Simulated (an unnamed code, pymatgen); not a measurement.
# Powder pattern of CaCr2

Space group P6_3/mmc (no. 194), a = 4.3486 Å, c = 5.9953 Å.

```
site  atom    x    y       z
  4f    Cr  2/3  1/3  0.0419
  2b    Ca    0    0     1/4
```

The structure is made up (other elements in a known structure type) and was relaxed with DFT (PBEsol) in that symmetry; it need not be stable.

Q: Which lines appear with neutrons of λ = 1.594 Å between 5° and 80°, and how strong are they (lines of intensity 2 or more; isotropic B of 0.36 Å² (Cr) and 0.44 Å² (Ca))?

| 2θ (°) | d (Å) | I | hkl |
| --- | --- | --- | --- |
| 24.436 | 3.7660 | 2.3 | 100 |
| 28.945 | 3.1890 | 7.9 | 101 |
| 39.732 | 2.3454 | 99.3 | 102 |
| 43.006 | 2.1743 | 100.0 | 110 |
| 52.673 | 1.7965 | 2.6 | 201 |
| 53.678 | 1.7653 | 18.9 | 103 |
| 53.850 | 1.7601 | 2.5 | 112 |
| 59.979 | 1.5945 | 47.7 | 202 |
| 64.248 | 1.4988 | 8.0 | 004 |
| 69.824 | 1.3926 | 5.0 | 104 |
| 70.267 | 1.3849 | 3.3 | 211 |
| 71.119 | 1.3705 | 12.0 | 203 |
| 76.609 | 1.2858 | 65.6 | 212 |
| 78.824 | 1.2553 | 37.0 | 300 |

The strongest lines are 110 at 43.01°, 102 at 39.73° and 212 at 76.61°. These are simulated lines (pymatgen; kinematic powder neutron diffraction, constant wavelength, bound coherent scattering lengths of natural elements, Lorentz factor 1/(sin² θ cos θ), nuclear scattering alone).

Intensity goes as |F|² × multiplicity × Lorentz factor, with F = Σ b exp(−B s²) × Σ exp 2πi(hx + ky + lz) over the elements, s = sin θ/λ (b in fm):

| hkl | s (Å⁻¹) | Cr: b·T × phase sum | Ca: b·T × phase sum | abs F | m | L | I |
| --- | --- | --- | --- | --- | --- | --- | --- |
| 110 | 0.230 | 3.57 × (4.00) | 4.59 × (2.00) | 23.4 | 6 | 8.0 | 100.0 |
| 112 | 0.284 | 3.53 × (3.46) | 4.54 × (-2.00) | 3.1 | 12 | 5.5 | 2.5 |
| 203 | 0.365 | 3.46 × (-2.46) | 4.43 × (0.00) | 8.5 | 12 | 3.6 | 12.0 |

For 110, |F| is 100 % of what all atoms in phase would give; for 112 it is 14 %.

Measured cost of the runs behind these results (CaCr2), all on 4 threads of Arm Neoverse V2, shared host:

| program | run | level | atoms | k-mesh | cutoff | wall time |
| --- | --- | --- | --- | --- | --- | --- |
| pymatgen | neutron powder pattern | – | – | – | – | 1.2 s |
| unnamed code | cell relaxation | PBEsol, spin-polarised | 6 | 7×7×4 | 420 eV | 38 s |

[Logs are printed without paths, hosts, clocks, repeated set-up lines and the standing remarks that a program may print on its own settings, such as how far it seeks lower states.]

[A formula made up here can match a known compound.]
